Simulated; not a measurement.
# A hypothetical structure for Cu2Ni, part 2 of 2

Starting from a made-up structure for Cu2Ni, the aim is the relaxed cell, its shortest contacts and, where a second run follows, its electronic structure.

DFT, PBE, plane-wave PAW, files of the set soft_1, scalar-relativistic, ferromagnetic start, cell and ions relaxed at zero pressure; PAW set soft_1 (the session's first sound run).

So far: The structure; Relaxation of the guess. The relaxed cell has a, b, c = 4.171, 2.530, 13.114 Å (conventional setting).

### Step 3. Electronic structure of the relaxed cell

With the geometry fixed, one more self-consistent run, with a narrower smearing and the mesh shown in its input, gives the bands, and its pressure, and its forces where symmetry allows any, show how far the geometry depends on these settings.

This step: DFT, PBE, plane-wave PAW, files of the set soft_1, scalar-relativistic, no spin, bands and density of states at the relaxed cell; PAW set soft_1.

The input, input.yaml:

```yaml
crystal:
  lattice:
    - [4.1713213031, 0.0, 0.0]
    - [0.0, 1.2652286992, 6.5570598383]
    - [0.0, -1.2652286992, 6.5570598383]
  atoms:
    - { symbol: Cu, position: [0.5, 0.5549796732, 0.5549796732] }
    - { symbol: Cu, position: [0.0, 0.3331176792, 0.3331176792] }
    - { symbol: Cu, position: [0.0, 0.6671306842, 0.6671306842] }
    - { symbol: Cu, position: [0.0, 0.9983242648, 0.9983242648] }
    - { symbol: Ni, position: [0.5, 0.2231280512, 0.2231280512] }
    - { symbol: Ni, position: [0.5, 0.8858196475, 0.8858196475] }
kpoints:
  mp_grid: { grid: [8, 12, 12] }
  band_path:
    path:
      - [[0.0, 0.0, 0.0], [0.0, 0.25930807, -0.25930807], [0.0, 0.0, -0.5], [-0.5, 0.0, -0.5], [-0.5, 0.25930807, -0.25930807], [-0.5, 0.0, 0.0], [0.0, 0.0, 0.0], [0.0, -0.5, -0.5], [0.0, -0.25930807, -0.74069193], [-0.5, -0.25930807, -0.74069193], [-0.5, -0.5, -0.5], [0.0, -0.5, -0.5]]
      - [[-0.5, 0.0, 0.0], [-0.5, -0.5, -0.5]]
    npoints: 6
scf:
  occupations: { method: fermi_dirac, width: 0.03 }
  n_extra_bands: 10
hamiltonian:
  xc: pbe
  pseudopotentials: { kind: paw, paw: { folder: soft_1 } }
output:
  forces: true
  stress: true
  write_bands: true
  dos: { projected: true }
  write_density: true
  write_potential: true
  elf: true
  volumetric_format: npy
```

The run is started by

```console
> dft run input.yaml --threads 4 --pin off --max-ram 10240MiB --backend cpu --events-out ev --progress --plain --runs-dir out
```

Numbers of over 12 decimals in the logs are rounded to 6 here.

Output:

```text
[...]
Crystal: 6 atoms, lattice volume = 69.212 Å³
Basis set: ecut = 420 eV, 1357 PW (Γ), FFT grids on a1, a2, −a2+a3, exchange–correlation on 60×90×36 points (8 copies of the dense FFT grid, shifted against one another)
Bands: 66, of which v1, the nominal top of the filled ones, is band 56 counted from 1 (55 counted from 0)
Symmetry: 4 space group operations
[...]
k-points: 215 of 1152 (time reversal used)
[...]
SCF iter   1: F=—  HF=-38193.978732 eV  |F-HF|=—  |Δ(HF+E_count)|=         —  Δρ=4.99e-1  dr2=1.51e2  ethr=3.10e-3  ⟨swp⟩=4.6  Hψ=40947  notcnv=0  defer=2
[...]
SCF iter  14: F=-38180.053325 eV  HF=-38180.053325 eV  |F-HF|=9.35e-8  |Δ(HF+E_count)|=   6.95e-8  Δρ=8.15e-6  dr2=5.78e-8  ethr=8.93e-11  ⟨swp⟩=12.0  Hψ=98046  notcnv=0
SCF 1 converged in 14 iterations: F = -38180.053325 eV  dr2 = 5.78e-8
[...]
NSCF: frozen V_eff on 74 k-points
SCF converged after 14 iterations
Free energy (F): -38180.053325 eV
[...]
Internal energy: -38180.040049 eV  (E = F + TS)
E sigma→0 (E₀):  -38180.046687 eV
Entropy (-TS):   -0.013276 eV (-2.213 meV/atom)
Fermi energy:    16.632102 eV
[...]
--- Forces (eV/Å), atoms counted from 1 ---
  atom   1  Cu     0.00000000    -0.00000000    -0.00234474
  atom   2  Cu    -0.00000000     0.00000000    -0.00359206
  atom   3  Cu    -0.00000000     0.00000000     0.00419975
  atom   4  Cu    -0.00000000     0.00000000    -0.00336601
  atom   5  Ni    -0.00000000     0.00000000    -0.00168713
  atom   6  Ni     0.00000000    -0.00000000     0.00678559
  max |Σ_I F_I| component: 4.59e-6 eV/Å
--- Stress (GPa, compression-positive) ---
        0.215506       0.000000       0.000000
        0.000000      -0.282439      -0.000000
        0.000000      -0.000000       0.108299
  P = ⅓ Tr σ = 0.0138 GPa (0.138 kbar)
--- Band table (eV; the first three rows and the last of 215) ---
  k-point 0: bands = [... 52 lower, 15.8192, 15.8447, 15.9963, 16.2940, 16.3213, 16.3791, 20.9919, 21.7123, ... 6 higher]
  k-point 1: bands = [... 52 lower, 15.7337, 16.0083, 16.0701, 16.2606, 16.4573, 16.9281, 21.0438, 21.6619, ... 6 higher]
  k-point 2: bands = [... 52 lower, 15.6528, 15.9706, 16.2087, 16.3193, 16.7278, 18.0399, 21.2024, 21.9432, ... 6 higher]
  k-point 214: bands = [... 52 lower, 15.6288, 15.9390, 15.9644, 16.1943, 16.3542, 16.5531, 17.4938, 17.7718, ... 6 higher]
```

Elapsed: 39 s, on 4 threads of Intel Xeon Platinum 8375C at 2.90GHz (Ice Lake), shared host; peak memory 1.1 GiB; 2.6 min of CPU time.

The column dr2 measures how far the density is from self-consistency, as an energy; F and HF (Harris–Foulkes) agree once it is small.

This step gave:

```yaml
free_energy: -38180.0533 eV
energy_at_zero_smearing: -38180.0467 eV
smearing_term_ts: 0.01328 eV
fermi_energy: 16.63 eV
pressure: 0.01379 GPa
```

From bands.tsv, the bands that come nearest the Fermi level along the path, at its corners, in eV from the Fermi level:

```tsv
point	band 53	band 54	band 55	band 56	band 57	band 58	band 59	band 60
Γ	-0.81	-0.79	-0.64	-0.34	-0.31	-0.25	4.36	5.08
X	-0.43	-0.40	0.01	0.60	0.92	3.33	3.45	6.20
S	-0.43	-0.41	0.34	0.71	0.83	2.36	4.58	4.79
R	-0.29	-0.22	0.77	1.06	1.23	1.36	1.60	1.84
A	-0.30	-0.23	0.65	0.90	0.91	1.32	1.74	2.19
Z	-0.85	-0.66	-0.55	-0.44	-0.28	-0.21	-0.14	-0.11
Γ	-0.81	-0.79	-0.64	-0.34	-0.31	-0.25	4.36	5.08
Y	-1.15	-0.34	-0.31	-0.09	0.65	1.64	1.84	2.38
X1	-0.43	-0.40	0.01	0.60	0.92	3.33	3.45	6.20
A1	-0.30	-0.23	0.65	0.90	0.91	1.32	1.74	2.19
T	-1.00	-0.69	-0.67	-0.44	-0.28	-0.08	0.86	1.14
Y	-1.15	-0.34	-0.31	-0.09	0.65	1.64	1.84	2.38
Z	-0.85	-0.66	-0.55	-0.44	-0.28	-0.21	-0.14	-0.11
T	-1.00	-0.69	-0.67	-0.44	-0.28	-0.08	0.86	1.14
```

Electrostatic potential energy in the ac plane of the conventional cell at fractional y = 0.000, with atoms of Cu and Ni within 0.2 Å of it. With pseudopotentials it is smooth inside the atoms' cores, unlike the true potential.

Values in eV, 24 rows by 14 columns, each cell a mean:
```
-42 -31  -7  12  17  18  17  17  17  18  16   6 -19 -39
  4   9  15  18  18  18  16  16  17  18  18  17  12   6
 17  18  19  20  19  19  18  17  18  19  20  19  18  18
 16  17  18  19  17  13   7   6   9  15  18  19  18  16
 17  17  18  16   6  -5   5   8  -1  -2  12  17  18  17
 16  17  17  15   2  -3  15  17   7  -5   9  17  17  17
-12  -3   9  15  13   4  -1  -1   0   8  15  14   4  -8
-49 -41 -14  10  17  18  17  16  17  18  15   1 -28 -47
-43 -33  -7  12  17  18  17  17  17  18  16   5 -20 -40
  3   8  15  18  19  18  17  16  17  18  19  17  12   5
 17  18  19  20  19  19  18  18  18  19  20  19  18  17
 16  17  18  18  17  13   6   4   9  15  18  18  18  16
 17  17  18  16   5 -20 -40 -43 -33  -8  12  17  18  17
 16  17  17  15   1 -28 -47 -49 -41 -14  10  17  17  17
-11  -2   9  15  13   4  -9 -12  -3   9  15  14   4  -7
-49 -41 -14  10  17  18  17  17  17  18  15   1 -28 -47
-43 -33  -8  12  17  18  17  17  18  18  16   5 -20 -40
  2   8  15  18  19  18  17  16  17  18  19  17  12   4
 17  18  19  20  19  19  18  17  18  19  20  19  18  17
 16  17  18  18  17  11   5   3   7  14  18  19  18  16
 17  17  18  16   4  -5   7  11   1  -3  11  17  18  17
 16  17  17  15   2  -4  13  16   5  -4  10  17  17  17
-13  -5   9  15  14   6   0   0   2  10  15  13   3 -10
-49 -42 -15  10  17  18  17  17  17  18  15   1 -29 -48
```
Columns run along a (4.2 Å; values clipped at the 3rd and 97th percentile), rows up along c (13.1 Å), edges of the conventional cell, whose origin can differ from the input's. Atoms in or near the plane, at fractional coordinates: Cu at (0.50, 0.45), Cu at (0.00, 0.67), Cu at (0.00, 0.33), Cu at (0.00, 0.00), Ni at (0.50, 0.78), Ni at (0.50, 0.11).

Valence density in the ac plane of the conventional cell at fractional y = 0.000, with atoms of Cu and Ni within 0.2 Å of it. It is the smooth field of the valence electrons, not physical close to the nuclei.

Ten steps, logarithmic in the rise over the least value, from '_' (0 e/Å³) to '@' (47 e/Å³), each cell a mean:
```
%%**::________________..==##
....______________________..
____________________________
____________......__________
________..==##%%**::________
________::++%%@@##--..______
--::..____::--==--..____..--
@@##--..______________..++%%
%%**--________________..==##
....______________________..
____________________________
____________......__________
________..==##%%**--________
________..++%%@@##--..______
--::..____..--==::..____..--
@@##--..______________..++%%
%%**--________________..==##
....______________________..
____________________________
____________..::..__________
________..==##%%**--________
________..++%%@@##--..______
==::..____..----::..____..--
@@##--..______________::++@@
```
Columns run along a (4.2 Å), rows up along c (13.1 Å), edges of the conventional cell, whose origin can differ from the input's. Atoms in or near the plane, at fractional coordinates: Cu at (0.50, 0.45), Cu at (0.00, 0.67), Cu at (0.00, 0.33), Cu at (0.00, 0.00), Ni at (0.50, 0.78), Ni at (0.50, 0.11).

ELF in the ac plane of the conventional cell at fractional y = 0.000, with atoms of Cu and Ni within 0.2 Å of it. It is the smooth field of the valence electrons, not physical close to the nuclei.

Ten even steps from '_' (0.16) to '@' (0.84), each cell a mean:
```
::______............______..
________....____......______
............................
__......______________....__
......____..++**==____......
......____--%%@@**..__......
____________..::..__________
++..____............______--
--______............______..
________..............______
............................
____....______________....__
......______..--______......
......______--++..____......
____________________________
++..____............______--
--______............______::
________..............______
............................
____....______________....__
......____::**##==..__......
......____::%%@@++..__......
____________....____________
**::____............______==
```
Columns run along a (4.2 Å), rows up along c (13.1 Å), edges of the conventional cell, whose origin can differ from the input's. Atoms in or near the plane, at fractional coordinates: Cu at (0.50, 0.45), Cu at (0.00, 0.67), Cu at (0.00, 0.33), Cu at (0.00, 0.00), Ni at (0.50, 0.78), Ni at (0.50, 0.11).

### Step 4. What came out

- space group, relaxed: Amm2
- conventional cell: a = 4.171, b = 2.530, c = 13.114 Å; α = 90.0°, β = 90.0°, γ = 90.0°
- volume per atom: 11.54 Å³ (guess 10.47)
- total moment: 0.00 μB in the cell of 6 atoms

**Reading.** Cu2Ni relaxes to Amm2 with a = 4.171, b = 2.530 and c = 13.114 Å. The guessed volume was 9 % too small. The space group Amm2 was held in the relaxation, so the end point is a stationary structure within it and may be a saddle against distortions or other arrangements. The moments died out from this one start and weren't seeded again at the relaxed cell. Bands cross the Fermi level, so it is a metal or semimetal at this level. On the 8×12×12 mesh with the narrower smearing (relaxed on 7×11×11) the largest force component is 0.007 eV/Å and the largest stress component is 0.282 GPa, against the relaxation's thresholds of 0.015 eV/Å and 0.05 GPa. The cutoff wasn't tested. No dispersion term is used, so weakly bound directions may come out too long. Nothing here tests whether the compound is stable against decomposition.

[Logs are printed without paths, hosts, clocks, repeated set-up lines and the standing remarks that a program may print on its own settings, such as how far it seeks lower states.]

[Hosts, paths, dates, database ids (printed as entryN), source tags and the programs' standing remarks are cut or masked in the printed files.]
